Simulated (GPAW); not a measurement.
Entries from a set of simulations; values are calculated unless marked as measured.

```
! title: STM contrast on 1T-TiO2 monolayer
! method: GPAW, PAW setups; slab in vacuum (and 1 further level or step)
! program: GPAW 26.7.0
! settings of one run: mode pw, cutoff 500 eV, PBE, k mesh (12, 12), fermi-dirac smearing, smearing width 0.05 eV, nbands 160, dipole on, probe 4.8 Å, height 3 Å, vac 7 Å, STM (-1, 1) V
! cost: 2 runs, 4.8 min in all on 1 thread of Arm Neoverse V2, shared host (the runs of this entry)
! notes: The layer’s cell and atoms come from the relaxation; spin-orbit coupling and temperature are left out.
! work function, upper and lower face (Fermi level placed in the gap by the smearing): 7.317 and 7.311 eV
! ionisation energy from the upper face (highest filled level on the mesh): 8.43 eV
! electron affinity from the upper face (lowest empty Kohn-Sham level on the mesh): 5.60 eV
! dipole along the normal: -2.3e-4 e Å
CELL_PARAMETERS angstrom
2.95776 0.00000 0.00000
-1.47888 2.56150 0.00000
0.00000 0.00000 15.96660
ATOMIC_POSITIONS crystal
O 0.66667 0.33333 0.43842
Ti 0.00000 0.00000 0.50000
O 0.33333 0.66667 0.56158
```

[Logs are printed without paths, hosts, clocks, repeated set-up lines and the standing remarks that a program may print on its own settings, such as how far it seeks lower states.]

[Hosts, paths, dates, database ids (printed as entryN), source tags and the programs' standing remarks are cut or masked in the printed files.]
